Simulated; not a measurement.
# What other settings do to the phonons of Ca2Si (model cell, started as cuprite)

Wanted: the effect of changed and faulty phonon settings on Ca2Si (model cell, started as cuprite).

Calculated with an electronic-structure code; DFT PBEsol, scalar-relativistic, plane waves, PAW.

The structure was built from a prototype and need not be the compound's stable phase.

**1. Starting point**

The structure is cubic, space group Pn-3m (No. 224). Conventional cell: a = 6.362 Å, b = 6.362 Å, c = 6.362 Å, α = 90.00°, β = 90.00°, γ = 90.00°. Nearest to Si lie 4 Ca at 2.75 Å. Nearest to Ca lie 2 Si at 2.75 Å. Farther neighbours are not listed.

**2. Modes at Γ**

The cell comes from relaxations at this level that are not shown. The zone centre is the only wavevector solved here; it holds the modes that light can see, as far as symmetry allows. No field response is asked, since the mesh shows no gap.

Input file input.yaml:

```yaml
crystal:
  lattice:
    - [6.3617785281, 0.0, 0.0]
    - [0.0, 6.3617785281, 0.0]
    - [0.0, 0.0, 6.3617785281]
  atoms:
    - { symbol: Si, position: [0.0, 0.0, 0.0] }
    - { symbol: Si, position: [0.5, 0.5, 0.5] }
    - { symbol: Ca, position: [0.25, 0.25, 0.25] }
    - { symbol: Ca, position: [0.75, 0.75, 0.25] }
    - { symbol: Ca, position: [0.75, 0.25, 0.75] }
    - { symbol: Ca, position: [0.25, 0.75, 0.75] }
kpoints:
  mp_grid: { grid: [6, 6, 6] }
hamiltonian:
  xc: pbesol
scf:
  occupations: { method: methfessel_paxton, width: 0.15 }
output:
  eigenvalues: true
phonons:
  method: dfpt
```

The run is started by

```
> dft run input.yaml --threads 8 --pin off --max-ram 14336MiB --backend cpu --events-out ev --progress --plain --runs-dir out
```

Numbers of over 12 decimals in the logs are rounded to 6 here.

Log:

```text
Engine: dft, aarch64-unknown-linux-gnu
Pseudopotentials: kind: paw
Pseudopotential: Si, paw, valence charge 4, recommended cutoff 420 eV (normal), Si.paw
Pseudopotential: Ca, paw, valence charge 10, recommended cutoff 420 eV (normal), Ca.paw
Functional definition: PBEsol
  exchange = pbesol_x
  correlation = pbesol_c
Crystal: 6 atoms, lattice volume = 257.475 Å³
Basis set: ecut = 420 eV, 5041 PW (Γ), exchange–correlation on 96×96×96 points (8 copies of the dense FFT grid, shifted against one another)
Bands: 30, of which v1, the nominal top of the filled ones, is band 24 counted from 1 (23 counted from 0)
Symmetry: 48 space group operations
k-points: 68 of 216 (irreducible under 2 space group operations, time reversal used)
Non-local potential: Si, projectors of the file, l = 0: 2, l = 1: 2, l = 2: 2
Non-local potential: Ca, projectors of the file, l = 0: 3, l = 1: 2, l = 2: 2
PAW form: soft (Blöchl's): semilocal exchange-correlation on the pseudo side does not see the compensation charge
PAW frozen core: Si, regenerated for the run's functional, and the local potential with it (the file was generated under x = pbe(κ = 0.804, μ = 0.219515), c = pbe(β = 0.066725))
PAW frozen core: Ca, regenerated for the run's functional, and the local potential with it (the file was generated under x = pbe(κ = 0.804, μ = 0.219515), c = pbe(β = 0.066725))
PAW one-centre angular grid: Si, 110 points (default); XC on 64 Gauss nodes
PAW one-centre angular grid: Ca, 110 points (default); XC on 64 Gauss nodes
Initial density: superposition of atomic densities (neutral atoms: chi_scale 0, normalization atom), corrected by the library's trained network
Initial wavefunctions: pseudopotential atomic-orbital guess
Functional: x = pbesol(κ = 0.804, μ = 0.123457), c = pbesol(β = 0.046)
SCF iter   1: F=—  HF=-8416.162168 eV  |F-HF|=—  |Δ(HF+E_count)|=         —  Δρ=2.29e-3  dr2=8.62e-3  ethr=1.77e-3  ⟨swp⟩=10.5  Hψ=10877  notcnv=0
preconditioner: auto → Kerker (q_TF=auto, 2.062 Å⁻¹)  [metal: Δε(μ)=0.037 eV  Ē_g=3.588 eV  σ=0.150 eV  W_gap=0.21  n_scr=32 (ndim 8)  ℏωp=9.3 eV  f_vac=0.000  D(μ)=2.81/eV (n_scr^D=18)]
SCF iter   2: F=—  HF=-8416.163354 eV  |F-HF|=—  |Δ(HF+E_count)|=   1.19e-3  S|Δr|=    0.00e0  Δρ=1.16e-3  dr2=2.15e-3  ethr=1.80e-5  ⟨swp⟩=3.0  Hψ=4547  notcnv=0
SCF iter   3: F=—  HF=-8416.164439 eV  |F-HF|=—  |Δ(HF+E_count)|=   1.09e-3  S|Δr|=    0.00e0  Δρ=2.66e-4  dr2=2.06e-4  ethr=4.47e-6  ⟨swp⟩=2.1  Hψ=3680  notcnv=0
SCF iter   4: F=—  HF=-8416.164615 eV  |F-HF|=—  |Δ(HF+E_count)|=   1.76e-4  S|Δr|=    0.00e0  Δρ=7.74e-5  dr2=4.14e-5  ethr=4.28e-7  ⟨swp⟩=2.0  Hψ=2438  notcnv=0
SCF iter   5: F=—  HF=-8416.164619 eV  |F-HF|=—  |Δ(HF+E_count)|=   3.48e-6  S|Δr|=    0.00e0  Δρ=3.18e-5  dr2=6.51e-6  ethr=8.63e-8  ⟨swp⟩=2.1  Hψ=2282  notcnv=0
SCF iter   6: F=—  HF=-8416.164613 eV  |F-HF|=—  |Δ(HF+E_count)|=   5.09e-6  S|Δr|=    0.00e0  Δρ=9.02e-6  dr2=4.17e-7  ethr=1.36e-8  ⟨swp⟩=2.0  Hψ=2343  notcnv=0
SCF iter   7: F=—  HF=-8416.164541 eV  |F-HF|=—  |Δ(HF+E_count)|=   7.24e-5  S|Δr|=    0.00e0  Δρ=1.52e-6  dr2=8.83e-9  ethr=8.69e-10  ⟨swp⟩=2.0  Hψ=2553  notcnv=0
SCF iter   8: F=—  HF=-8416.164541 eV  |F-HF|=—  |Δ(HF+E_count)|=   1.48e-9  S|Δr|=    0.00e0  Δρ=2.54e-7  dr2=2.63e-10  ethr=1.84e-11  ⟨swp⟩=2.9  Hψ=3810  notcnv=0
SCF iter   9: F=—  HF=-8416.164541 eV  |F-HF|=—  |Δ(HF+E_count)|=  1.64e-11  S|Δr|=    0.00e0  Δρ=9.82e-8  dr2=6.29e-11  ethr=1.00e-12  ⟨swp⟩=1.4  Hψ=2487  notcnv=0
SCF iter  10: F=-8416.164541 eV  HF=-8416.164541 eV  |F-HF|=1.82e-12  |Δ(HF+E_count)|=  9.09e-12  S|Δr|=    0.00e0  Δρ=2.16e-8  dr2=2.35e-12  ethr=1.00e-12  ⟨swp⟩=7.4  Hψ=10225  notcnv=0
SCF 1 converged in 10 iterations: F = -8416.164541 eV  dr2 = 2.35e-12
  greatest PAW one-centre occupation: 0.996 electrons in one spin orbital (limit 2), on the Ca atom at site 4 (counted from 0), in its partial waves of l = 0
DFPT response loops at Γ: preconditioner auto → Kerker (q_TF=auto, 2.062 Å⁻¹) (partly filled bands, converged f_vac=0.000); β = 1.00, the filter's whole step (`scf.mixing.beta` (0.50) is not read by the response loops under this deck's `scf.mixing.preconditioner`; to damp them name `kerker` or `kerker_dos`, under which they read `scf.mixing.beta`, and type it under 1.00, their step now; both keys bind the ground state too); Broyden in place of MSR1
SCF converged after 10 iterations
Stability not checked: this state was not tested for a lower state beside it, because cold or Methfessel-Paxton smearing, or corrected tetrahedra, fill the levels in a way that the test cannot read (fill_not_monotonic; see scf.lower_state_search)
Free energy (F): -8416.164541 eV
Harris-Foulkes:  -8416.164541 eV  (|F-HF|=1.82e-12)
Internal energy: -8416.164893 eV  (E = F + TS)
E sigma→0 (E₀):  -8416.164629 eV
Entropy (-TS):   0.000352 eV (0.059 meV/atom)
Fermi energy:    3.439542 eV
--- Per-component energies (eV) ---
  E_band       = -755.788030
  E_kinetic    = 1180.914679
  E_local      = -3914.801198  (includes V_loc(G=0)·N_el)
  E_nonlocal   = 312.194511
  E_hartree    = 1347.258068
  E_xc         = -645.346047
  E_vxc        = -765.016907  (∫ρ·V_xc dr)
  E_paw        = -4344.382337  (= ΣΔE_a)
  E_vpaw       = -263.595265  (= ΣTr[D̂ρ^β])
  E_aug_tail   = -0.000009  (compensation charges beyond the density's cutoff)
  E_ewald      = -2352.540859
  E_core_change = 0.538299  (= ΣΔE_core)
  E_smearing   = 0.000352  (= −TS)
  E_closure    = 0.000000  (closes the sum)
  Σ components = -8416.164541   (vs F -8416.164541, Δ=0.00e0)
--- Band table (eV; the first three rows and the last of 68) ---
  k-point 0: bands = [... 20 lower, 1.6912, 2.2332, 3.6497, 3.6497, 3.6497, 4.0857, 4.0857, 4.4094, ... 2 higher]
  k-point 1: bands = [... 20 lower, 1.7801, 2.1566, 3.4089, 3.4089, 3.5772, 4.1000, 4.1173, 4.3792, ... 2 higher]
  k-point 2: bands = [... 20 lower, 2.0364, 2.0364, 2.9346, 2.9346, 3.6145, 4.0441, 4.1438, 4.3037, ... 2 higher]
  k-point 67: bands = [... 20 lower, 1.6227, 2.2407, 2.2407, 2.2407, 4.2076, 4.2076, 4.2076, 5.2986, ... 2 higher]
--- Phonons (Γ-DFPT): 2 representative perturbations + reference, on 68 of 216 k-points (Σ response iterations 6) ---
  k mesh reduced under 2 symmetry operations, with k and −k counted as one. Each operation leaves every solved perturbation unchanged. A smaller set is not used because it would not reduce the number of displacements times k-points to solve
  ASR residual: 2.239e-5 → 0.000e0 eV/Å²; symmetrization residual: 5.889e-6 eV/Å²
  ASR residual per site (eV/Å²): 2.24e-5 2.24e-5 8.44e-6 8.44e-6 8.44e-6 8.44e-6
  Γ frequencies (cm⁻¹): -126.28 -126.28 -126.28 0.00 0.00 0.00 48.09 48.09 48.09 83.46 83.46 228.62 228.62 228.62 235.19 317.92 317.92 317.92
  non-analytic LO–TO correction: not included (Born effective charges unavailable; polar crystals: no LO–TO splitting at Γ)
```

Wall time 25 s (8 threads of Arm Neoverse V2, shared host); peak memory 2.2 GiB.

This step gave:

```
volume per atom                                         : 42.91 Å³
gap on the k-mesh                                       : 0 eV
sum-rule residual before enforcement                    : 2.24e-5 eV/Å²
point group                                             : m-3m
highest optical mode at the zone centre (no LO-TO term) : 317.9 cm⁻¹
lowest optical zone-centre mode                         : -126.3 cm⁻¹
```

Patterns of degenerate modes are one choice out of their space. The modes at Γ (shares of kinetic energy by element, %) (negative means imaginary):

```
mode  frequency (cm⁻¹)  symmetry  Si %  Ca %
   1            -126.3       T1u    31    69
   2            -126.3       T1u    31    69
   3            -126.3       T1u    31    69
   4               0.0  acoustic    26    74
   5               0.0  acoustic    26    74
   6               0.0  acoustic    26    74
   7              48.1       T2u     0   100
   8              48.1       T2u     0   100
   9              48.1       T2u     0   100
  10              83.5        Eu     0   100
  11              83.5        Eu     0   100
  12             228.6       T2g   100     0
  13             228.6       T2g   100     0
  14             228.6       T2g   100     0
  15             235.2       A2u     0   100
  16             317.9       T1u    43    57
  17             317.9       T1u    43    57
  18             317.9       T1u    43    57
```

Displacements in mode 2 (-126.3 cm⁻¹), the largest set to 1:
```
Si1  0.31  0.15  1.00
Si2  0.31  0.15  1.00
Ca3  0.54  0.69 -0.09
Ca4 -0.59 -0.45 -0.61
Ca5  0.38 -0.79 -0.26
Ca6 -0.76  0.34 -0.44
```

Displacements in mode 16 (317.9 cm⁻¹), the largest set to 1:
```
Si1  1.00  0.00  0.00
Si2  1.00  0.00  0.00
Ca3 -0.35 -0.42 -0.42
Ca4 -0.35 -0.42  0.42
Ca5 -0.35  0.42 -0.42
Ca6 -0.35  0.42  0.42
```

Before it was imposed, the acoustic sum rule was missed by 2.2e-5 eV/Å². Small misses are needed for a sound result but don't prove that mesh and cutoff are converged. The lowest optical mode is imaginary, 126.3i cm⁻¹, so the energy falls along it.

**3. Test: Fermi-Dirac smearing 1 eV**

The change under test: Fermi-Dirac smearing 1 eV. Smearing changes how the states near the Fermi level or the gap screen a displacement. Against the base run the input also has a 1×1×1 q mesh and a cap on SCF iterations.

input.yaml, the sections that differ from step 2:

```yaml
scf:
  occupations: { method: fermi_dirac, width: 1.0 }
  max_iter: 50
phonons:
  method: dfpt
  qmesh: [1, 1, 1]
  temperatures: { t_max: 1000, t_step: 50 }
  qpath:
    path:
      - [[0.0, 0.0, 0.0], [0.0, 0.5, 0.0], [0.5, 0.5, 0.0], [0.0, 0.0, 0.0], [0.5, 0.5, 0.5], [0.0, 0.5, 0.0]]
      - [[0.5, 0.5, 0.5], [0.5, 0.5, 0.0]]
    npoints: 10
# crystal, kpoints, hamiltonian, output: as in step 2
```

Log:

```text
band count auto-derived: 63 (N_el = 48.0; filled up to band 24; 30 by the electrons, moments and atoms)
Engine: dft, aarch64-unknown-linux-gnu
Pseudopotentials: kind: paw
Pseudopotential: Si, paw, valence charge 4, recommended cutoff 420 eV (normal), Si.paw
Pseudopotential: Ca, paw, valence charge 10, recommended cutoff 420 eV (normal), Ca.paw
Functional definition: PBEsol
  exchange = pbesol_x
  correlation = pbesol_c
Crystal: 6 atoms, lattice volume = 257.475 Å³
Basis set: ecut = 420 eV, 5041 PW (Γ), exchange–correlation on 96×96×96 points (8 copies of the dense FFT grid, shifted against one another)
Bands: 63, of which v1, the nominal top of the filled ones, is band 24 counted from 1 (23 counted from 0)
Symmetry: 48 space group operations
k-points: 68 of 216 (irreducible under 2 space group operations, time reversal used)
Non-local potential: Si, projectors of the file, l = 0: 2, l = 1: 2, l = 2: 2
Non-local potential: Ca, projectors of the file, l = 0: 3, l = 1: 2, l = 2: 2
PAW form: soft (Blöchl's): semilocal exchange-correlation on the pseudo side does not see the compensation charge
PAW frozen core: Si, regenerated for the run's functional, and the local potential with it (the file was generated under x = pbe(κ = 0.804, μ = 0.219515), c = pbe(β = 0.066725))
PAW frozen core: Ca, regenerated for the run's functional, and the local potential with it (the file was generated under x = pbe(κ = 0.804, μ = 0.219515), c = pbe(β = 0.066725))
PAW one-centre angular grid: Si, 110 points (default); XC on 64 Gauss nodes
PAW one-centre angular grid: Ca, 110 points (default); XC on 64 Gauss nodes
Initial density: superposition of atomic densities (neutral atoms: chi_scale 0, normalization atom), corrected by the library's trained network
Initial wavefunctions: pseudopotential atomic-orbital guess
Functional: x = pbesol(κ = 0.804, μ = 0.123457), c = pbesol(β = 0.046)
SCF iter   1: F=—  HF=-8424.918105 eV  |F-HF|=—  |Δ(HF+E_count)|=         —  Δρ=1.73e-2  dr2=2.84e0  ethr=1.77e-3  ⟨swp⟩=11.6  Hψ=70527  notcnv=0
automatic band count: the SCF goes on with 102 bands, as 63 were too few: they end inside the smearing window of the response
preconditioner: auto → Kerker (q_TF=auto, 2.062 Å⁻¹)  [metal: Δε(μ)=0.109 eV  Ē_g=12.277 eV  σ=1.000 eV  W_gap=0.03  n_scr=32 (ndim 8)  ℏωp=9.3 eV  f_vac=0.000  D(μ)=5.40/eV (n_scr^D=26)]
SCF iter   2: F=—  HF=-8424.338041 eV  |F-HF|=—  |Δ(HF+E_count)|=   5.80e-1  Δρ=8.19e-3  dr2=6.10e-1  ethr=1.77e-3  ⟨swp⟩=1.0  Hψ=8024  notcnv=0
SCF iter   3: F=—  HF=-8424.200534 eV  |F-HF|=—  |Δ(HF+E_count)|=   1.38e-1  Δρ=2.75e-3  dr2=5.01e-2  ethr=1.27e-3  ⟨swp⟩=1.0  Hψ=6936  notcnv=0
SCF iter   4: F=—  HF=-8424.195278 eV  |F-HF|=—  |Δ(HF+E_count)|=   5.26e-3  Δρ=8.54e-4  dr2=4.02e-3  ethr=1.04e-4  ⟨swp⟩=1.0  Hψ=6984  notcnv=0
SCF iter   5: F=—  HF=-8424.195830 eV  |F-HF|=—  |Δ(HF+E_count)|=   5.53e-4  Δρ=2.22e-4  dr2=2.17e-4  ethr=8.38e-6  ⟨swp⟩=1.0  Hψ=6936  notcnv=0
SCF iter   6: F=—  HF=-8424.195911 eV  |F-HF|=—  |Δ(HF+E_count)|=   8.06e-5  Δρ=5.71e-5  dr2=1.48e-5  ethr=4.52e-7  ⟨swp⟩=1.3  Hψ=7360  notcnv=0
SCF iter   7: F=—  HF=-8424.195927 eV  |F-HF|=—  |Δ(HF+E_count)|=   1.61e-5  Δρ=1.20e-5  dr2=6.49e-7  ethr=3.07e-8  ⟨swp⟩=1.9  Hψ=9216  notcnv=0
SCF iter   8: F=—  HF=-8424.195851 eV  |F-HF|=—  |Δ(HF+E_count)|=   7.62e-5  Δρ=2.10e-6  dr2=1.68e-8  ethr=1.35e-9  ⟨swp⟩=2.6  Hψ=8702  notcnv=0
SCF iter   9: F=—  HF=-8424.195851 eV  |F-HF|=—  |Δ(HF+E_count)|=   6.99e-9  Δρ=4.30e-7  dr2=6.83e-10  ethr=3.51e-11  ⟨swp⟩=2.5  Hψ=8678  notcnv=0
SCF iter  10: F=—  HF=-8424.195851 eV  |F-HF|=—  |Δ(HF+E_count)|=  4.64e-10  Δρ=8.49e-8  dr2=3.90e-11  ethr=1.42e-12  ⟨swp⟩=2.8  Hψ=9230  notcnv=0
SCF iter  11: F=-8424.195851 eV  HF=-8424.195851 eV  |F-HF|=1.82e-12  |Δ(HF+E_count)|=  1.27e-11  Δρ=2.10e-8  dr2=1.66e-12  ethr=1.00e-12  ⟨swp⟩=7.2  Hψ=21160  notcnv=0
SCF 1 converged in 11 iterations: F = -8424.195851 eV  dr2 = 1.66e-12
[...]
DFPT response loops at Γ: preconditioner auto → Kerker (q_TF=auto, 2.062 Å⁻¹) (partly filled bands, converged f_vac=0.000); β = 1.00, the filter's whole step (`scf.mixing.beta` (0.50) is not read by the response loops under this deck's `scf.mixing.preconditioner`; to damp them name `kerker` or `kerker_dos`, under which they read `scf.mixing.beta`, and type it under 1.00, their step now; both keys bind the ground state too); Broyden in place of MSR1
```

It took 60 s on 8 threads; peak memory 3.5 GiB.

The run was cut off at the time limit after its SCF cycle had converged; no result of it is taken.

The program's message: “Warning: RAYON”

The fault put into the input: a smearing of electronvolts.

[end of part 1 of 2]

[Logs are printed without paths, hosts, clocks, repeated set-up lines and the standing remarks that a program may print on its own settings, such as how far it seeks lower states.]

[Hosts, paths, dates, database ids (printed as entryN), source tags and the programs' standing remarks are cut or masked in the printed files.]
